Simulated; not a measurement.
**Sensitivity of the G0W0 gap of Te3As2 (quintuple layer)**

Aim: change settings of a G0W0 run on Te3As2 (quintuple layer) and see what moves.

Method: G0W0 on PBE, plane waves, PAW; PAW set soft_1.

## 1. The structure

The cell holds 5 atoms: 3 Te and 2 As. Its edges and angles: a = 4.068 Å, b = 4.068 Å, c = 37.100 Å, α = 90.0°, β = 90.0°, γ = 120.0°. Vacuum lies along c.

The structure was relaxed with PBE. The runs that relaxed it are not among those shown. Spin-orbit coupling is left out unless a step names it. The Coulomb interaction is cut off across the vacuum.

## 2. The base run: 6×6×1 mesh, 294 empty bands, screening to 39 eV, PAW set soft_1 files

G0W0 replaces the xc potential by the self-energy, built once from these orbitals. Only a window of levels is corrected, while the sums run over the empty bands that the input names. This step takes PAW set soft_1 files.

input.yaml reads:

```yaml
crystal:
  lattice:
    - [4.0679918065, 0.0, 0.0]
    - [-2.0339959032, 3.5229842468, 0.0]
    - [0.0, 0.0, 37.1]
  atoms:
    - { symbol: Te, position: [0.0, 0.0, 0.5] }
    - { symbol: As, position: [0.3333333333, 0.6666666667, 0.5501909022] }
    - { symbol: As, position: [0.6666666667, 0.3333333333, 0.4498090978] }
    - { symbol: Te, position: [0.6666666667, 0.3333333333, 0.5934760859] }
    - { symbol: Te, position: [0.3333333333, 0.6666666667, 0.4065239141] }
  periodic: [true, true, false]
kpoints:
  mp_grid: { grid: [6, 6, 1] }
hamiltonian:
  xc: pbe
  pseudopotentials: { kind: paw, paw: { folder: soft_1 } }
scf:
  occupations: { method: fixed }
gw:
  n_empty_bands: 294
  ecut_chi: 39.0
  qp_bands: [v2, c2]
  qp_kpoints: band_edges
  screening: { model: contour_deformation }
```

Launch:

```sh
$ dft run input.yaml --threads 4 --pin off --max-ram 17510MiB --backend cpu --events-out ev --progress --plain --runs-dir out
```

Numbers of over 12 decimals in the logs are rounded to 6 here.

The log of the run:

```text
Engine: dft, aarch64-unknown-linux-gnu
Pseudopotentials: kind: paw
Pseudopotential: Te, paw, valence charge 16, recommended cutoff 420 eV (normal), soft_1/Te.paw
Pseudopotential: As, paw, valence charge 15, recommended cutoff 420 eV (normal), soft_1/As.paw
Functional definition: PBE
  parameter kappa = 0.804
  parameter beta = 0.066725
  exchange = pbe_x(kappa = kappa, mu = beta*pi^2/3)
  correlation = pbe_c(beta = beta)
Crystal: 5 atoms, lattice volume = 531.698 Å³
Basis set: ecut = 420 eV, 10407 PW (Γ)
Bands: 47, of which v1, the nominal top of the filled ones, is band 39 counted from 1 (38 counted from 0)
Symmetry: 12 space group operations
Space group: P-3m1 (ITA 164), of the structure as read, at distance tolerance 8.1e-5 Å
k-points: 7 of 36
Non-local potential: Te, projectors of the file, l = 0: 2, l = 1: 2, l = 2: 2, l = 3: 1
Non-local potential: As, projectors of the file, l = 0: 2, l = 1: 2, l = 2: 3, l = 3: 1
PAW form: soft (Blöchl's): semilocal exchange-correlation on the pseudo side does not see the compensation charge
PAW one-centre angular grid: Te, 590 points (default); XC on 64 Gauss nodes
PAW one-centre angular grid: As, 590 points (default); XC on 64 Gauss nodes
Initial density: superposition of atomic densities (neutral atoms: chi_scale 0, normalization atom)
Initial wavefunctions: pseudopotential atomic-orbital guess
Functional: x = pbe(κ = 0.804, μ = 0.219515), c = pbe(β = 0.066725)
iter 1 solved again at ethr=5.18e-4 eV; its pass at ethr=3.10e-3 eV (dr2=4.04e-1 eV) is discarded
SCF iter   1: F=—  HF=-30652.456371 eV  |F-HF|=—  |Δ(HF+E_count)|=         —  Δρ=7.76e-3  dr2=4.10e-1  ethr=5.18e-4  ⟨swp⟩=2.1  Hψ=1688  notcnv=0  defer=38
preconditioner: auto → Resta (q_TF=auto, 1.981 Å⁻¹)  ε∞=1.9  [insulator: Δε(μ)=0.883 eV  Ē_g=8.839 eV  n_scr=88 (ndim 8)  ℏωp=8.5 eV  f_vac=0.707  ε∞_Penn≈1.9  vacuum switching on, ρ_ref=5.7e-3 e/Å³]
SCF iter   2: F=—  HF=-30652.455892 eV  |F-HF|=—  |Δ(HF+E_count)|=   4.79e-4  Δρ=4.45e-3  dr2=4.02e-1  ethr=5.18e-4  ⟨swp⟩=3.7  Hψ=452  notcnv=0  defer=40
SCF iter   3: F=—  HF=-30652.462362 eV  |F-HF|=—  |Δ(HF+E_count)|=   6.47e-3  Δρ=3.55e-3  dr2=4.35e-1  ethr=5.16e-4  ⟨swp⟩=3.9  Hψ=499  notcnv=0  defer=40
SCF iter   4: F=—  HF=-30652.426901 eV  |F-HF|=—  |Δ(HF+E_count)|=   3.55e-2  Δρ=1.07e-3  dr2=5.47e-3  ethr=5.16e-4  ⟨swp⟩=3.0  Hψ=444  notcnv=0  defer=40
SCF iter   5: F=—  HF=-30652.427404 eV  |F-HF|=—  |Δ(HF+E_count)|=   5.03e-4  Δρ=2.27e-4  dr2=4.29e-4  ethr=7.01e-6  ⟨swp⟩=3.1  Hψ=497  notcnv=0  defer=40
SCF iter   6: F=—  HF=-30652.427456 eV  |F-HF|=—  |Δ(HF+E_count)|=   5.19e-5  Δρ=7.46e-5  dr2=8.43e-5  ethr=5.50e-7  ⟨swp⟩=3.4  Hψ=597  notcnv=0  defer=40
SCF iter   7: F=—  HF=-30652.427452 eV  |F-HF|=—  |Δ(HF+E_count)|=   3.82e-6  Δρ=2.69e-5  dr2=1.11e-5  ethr=1.08e-7  ⟨swp⟩=2.0  Hψ=420  notcnv=0  defer=39
SCF iter   8: F=—  HF=-30652.427453 eV  |F-HF|=—  |Δ(HF+E_count)|=   7.84e-7  Δρ=6.48e-6  dr2=6.13e-7  ethr=1.42e-8  ⟨swp⟩=3.0  Hψ=595  notcnv=0  defer=39
SCF iter   9: F=-30652.427453 eV  HF=-30652.427453 eV  |F-HF|=1.21e-8  |Δ(HF+E_count)|=   1.94e-8  Δρ=1.52e-6  dr2=2.97e-8  ethr=1.28e-10  ⟨swp⟩=21.7  Hψ=1994  notcnv=0
SCF 1 converged in 9 iterations: F = -30652.427453 eV  dr2 = 2.97e-8
[...]
NSCF: frozen V_eff on 7 k-points
G₀W₀ screening: q 1/7
[... further progress lines ...]
SCF converged after 9 iterations
Free energy (F): -30652.427453 eV
Harris-Foulkes:  -30652.427453 eV  (|F-HF|=1.21e-8)
Internal energy: -30652.427453 eV  (E = F + TS)
E sigma→0 (E₀):  -30652.427453 eV
Fermi energy:    -5.004518 eV
--- Per-component energies (eV) ---
  E_band       = -2350.954040
  E_kinetic    = 704.757989
  E_local      = -252293.714865  (includes V_loc(G=0)·N_el)
  E_nonlocal   = -588.995247
  E_hartree    = 125843.244125
  E_xc         = -505.655637
  E_vxc        = -449.648033  (∫ρ·V_xc dr)
  E_paw        = -18038.785619  (= ΣΔE_a)
  E_vpaw       = -1409.879848  (= ΣTr[D̂ρ^β])
  E_aug_tail   = 0.000256  (compensation charges beyond the density's cutoff)
  E_ewald      = 114226.721545
  E_smearing   = -0.000000  (= −TS)
  E_closure    = -0.000000  (closes the sum)
  Σ components = -30652.427453   (vs F -30652.427453, Δ=0.00e0)
--- Band table (eV; the first three rows and the last of 7) ---
  k-point 0: bands = [... 35 lower, -6.1270, -5.6528, -5.3032, -5.3032, -4.1542, -3.8457, -3.8457, -2.6360, ... 4 higher]
  k-point 1: bands = [... 35 lower, -6.6902, -5.5351, -5.1781, -5.0045, -3.8451, -3.4970, -3.3452, -2.2832, ... 4 higher]
  k-point 2: bands = [... 35 lower, -7.1143, -6.1662, -5.6084, -5.4285, -3.6898, -3.1673, -3.0228, -1.7432, ... 4 higher]
  k-point 6: bands = [... 35 lower, -7.9116, -6.4026, -5.5026, -5.5026, -3.4058, -2.7858, -2.7858, -1.4018, ... 4 higher]
--- G₀W₀: contour deformation, 7 samples at zero and on the imaginary axis and 1 off it, 36 q-points, 294 empty bands' worth ---
  eigenvalues of the whole cell's RPA ε∞ on this k-mesh (on a slab, of 1 + 4πα/V) = 1.2520, 13.9843, 13.9843; static W/v taken at q = 0 is 0.230580
  gw.qp_kpoints: band_edges: 7 of 7 stored k-points solved, in 1 pass; an edge of the gap read off the rows below is read off those points alone
    ik  band        ε_KS         Σx   Σc(E_QP)       V_xc       Z   E_QP_lin       E_QP  E_QP is
     0    38     -5.3032   -15.0392     1.1902   -13.9833  0.7081    -5.1694    -5.1688  root
     0    39     -5.3032   -15.0392     1.1902   -13.9833  0.7081    -5.1694    -5.1688  root
     0    40     -4.1542   -10.5699    -2.8622   -13.8902  0.7237    -3.6884    -3.6962  root
     0    41     -3.8457   -11.1758    -2.2599   -13.8234  0.7082    -3.4528    -3.4580  root
     1    38     -5.1781   -15.2323     1.2292   -14.1577  0.7085    -5.0244    -5.0236  root
     1    39     -5.0045   -14.8057     0.8854   -14.1245  0.7106    -4.8016    -4.8003  root
     1    40     -3.8451   -10.6402    -2.6975   -13.7646  0.7168    -3.4115    -3.4183  root
     1    41     -3.4970   -11.1648    -2.4601   -14.0396  0.7048    -3.0753    -3.0823  root
[...]
6    38     -5.5026   -14.6717     1.2527   -13.5402  0.7014    -5.3819    -5.3813  root
     6    39     -5.5026   -14.6717     1.2527   -13.5402  0.7014    -5.3819    -5.3813  root
     6    40     -3.4058    -9.6482    -2.9461   -12.9499  0.7088    -3.0447    -3.0502  root
     6    41     -2.7858   -10.2681    -3.1037   -13.7840  0.6911    -2.3642    -2.3737  root
```

Elapsed: 2.1 min, on 4 threads of Arm Neoverse V2, shared host; peak memory 2.6 GiB; 8.1 min of CPU time.

The column dr2 measures how far the density is from self-consistency, as an energy; F and HF (Harris–Foulkes) agree once it is small.

Numbers from this step:

- bands summed: 333
- plane waves in the screening matrix: 277
- q-points in the mesh: 36
- G0W0 gap on the mesh: 1.104 eV
- k of the valence top: 0, 0.1667, 0
- k of the conduction bottom: 0, 0, 0
- starting gap on the mesh: 0.8503 eV
- Z at the valence top: 0.7106
- Z at the conduction bottom: 0.7237
- least direct G0W0 gap on the computed points: 1.382 eV

The gap on the mesh goes from 0.85 eV to 1.10 eV, a correction of +0.25 eV. Between the two edge states, bare exchange in place of the xc potential would open the gap by 4.00 eV, and correlation takes back 3.75 eV.

## 3. Variant: frequency model

Edit input.yaml of step 2 so:

```diff
@@ -24,2 +24,2 @@
   qp_kpoints: band_edges
-  screening: { model: contour_deformation }
+  screening: { model: godby_needs }
```

The log of the run:

```text
[...]
Crystal: 5 atoms, lattice volume = 531.698 Å³
Basis set: ecut = 420 eV, 10407 PW (Γ)
Bands: 47, of which v1, the nominal top of the filled ones, is band 39 counted from 1 (38 counted from 0)
Symmetry: 12 space group operations
[...]
k-points: 7 of 36
[...]
SCF iter   9: F=-30652.427453 eV  HF=-30652.427453 eV  |F-HF|=1.21e-8  |Δ(HF+E_count)|=   1.94e-8  Δρ=1.52e-6  dr2=2.97e-8  ethr=1.28e-10  ⟨swp⟩=21.7  Hψ=1994  notcnv=0
SCF 1 converged in 9 iterations: F = -30652.427453 eV  dr2 = 2.97e-8
[...]
NSCF: frozen V_eff on 7 k-points
G₀W₀ screening: q 1/7
[... further progress lines ...]
SCF converged after 9 iterations
Free energy (F): -30652.427453 eV
[...]
Internal energy: -30652.427453 eV  (E = F + TS)
E sigma→0 (E₀):  -30652.427453 eV
Fermi energy:    -5.004518 eV
[...]
--- Band table (eV; the first three rows and the last of 7) ---
  k-point 0: bands = [... 35 lower, -6.1270, -5.6528, -5.3032, -5.3032, -4.1542, -3.8457, -3.8457, -2.6360, ... 4 higher]
  k-point 1: bands = [... 35 lower, -6.6902, -5.5351, -5.1781, -5.0045, -3.8451, -3.4970, -3.3452, -2.2832, ... 4 higher]
  k-point 2: bands = [... 35 lower, -7.1143, -6.1662, -5.6084, -5.4285, -3.6898, -3.1673, -3.0228, -1.7432, ... 4 higher]
  k-point 6: bands = [... 35 lower, -7.9116, -6.4026, -5.5026, -5.5026, -3.4058, -2.7858, -2.7858, -1.4018, ... 4 higher]
--- G₀W₀: ω_p = 29.1312 eV, 36 q-points, 294 empty bands' worth ---
[...]
GN-PPA: 1482842/3117187 pairs with Re ω̃² < 0 across q-mesh
[...]
0    38     -5.3032   -15.0392     1.1722   -13.9833  0.7678    -5.1870    -5.1868  root
     0    39     -5.3032   -15.0392     1.1722   -13.9833  0.7678    -5.1870    -5.1868  root
     0    40     -4.1542   -10.5699    -2.8492   -13.8902  0.7728    -3.6811    -3.6831  root
     0    41     -3.8457   -11.1758    -2.2402   -13.8234  0.7642    -3.4369    -3.4383  root
     1    38     -5.1781   -15.2323     1.2183   -14.1577  0.7673    -5.0346    -5.0344  root
     1    39     -5.0045   -14.8057     0.8843   -14.1245  0.7680    -4.8018    -4.8014  root
     1    40     -3.8451   -10.6402    -2.6799   -13.7646  0.7700    -3.3988    -3.4006  root
     1    41     -3.4970   -11.1648    -2.4270   -14.0396  0.7637    -3.0474    -3.0491  root
[...]
6    38     -5.5026   -14.6717     1.2288   -13.5402  0.7644    -5.4054    -5.4052  root
     6    39     -5.5026   -14.6717     1.2288   -13.5402  0.7644    -5.4054    -5.4052  root
     6    40     -3.4058    -9.6482    -2.9387   -12.9499  0.7670    -3.0414    -3.0428  root
     6    41     -2.7858   -10.2681    -3.0462   -13.7840  0.7633    -2.3137    -2.3162  root
```

Wall time 2.4 min (4 threads); peak memory 2.6 GiB; 9.2 min of CPU time.

The G0W0 gap on the mesh is 1.101 eV.

Against the base:

| setting | base | variant |
| --- | --- | --- |
| frequency model | contour deformation | plasmon pole |

| quantity | variant | base |
| --- | --- | --- |
| starting gap on the mesh | 0.850 | 0.850 |
| G0W0 gap on the mesh | 1.101 | 1.104 |
| least direct G0W0 gap on the computed points | 1.401 | 1.382 |
| Z at the valence top | 0.768 | 0.711 |
| Z at the conduction bottom | 0.768 | 0.724 |

## 4. Summary of results

```
base            : 1.10 eV, 2.1 min
frequency model : 1.10 eV, 2.4 min
```

In words: Frequency model: the gap moves by −0.003 eV. All runs here use a coarse mesh and modest cutoffs; they test settings and are not final values. Mesh or cutoff lie under what a gap needs, so these runs test behaviour and cost; their gaps are not to be quoted. The mesh in the plane is coarse for a sheet; gap and any exciton binding can still move on denser ones. The many-body steps are scalar-relativistic: spin-orbit coupling is not in them.

[Paths, hosts, dates, memory and timing lines, banners, echoed tables and standing remarks are left out of the program output.]

[Logs are printed without paths, hosts, clocks, repeated set-up lines and the standing remarks that a program may print on its own settings, such as how far it seeks lower states.]

[Runs of the session that timed out or met a known fault of the program may be left out.]

[Cells called generated may have been cut or substituted from an entry of the Crystallography Open Database or the Materials Project.]

[Hosts, paths, dates, database ids (printed as entryN), source tags and the programs' standing remarks are cut or masked in the printed files.]
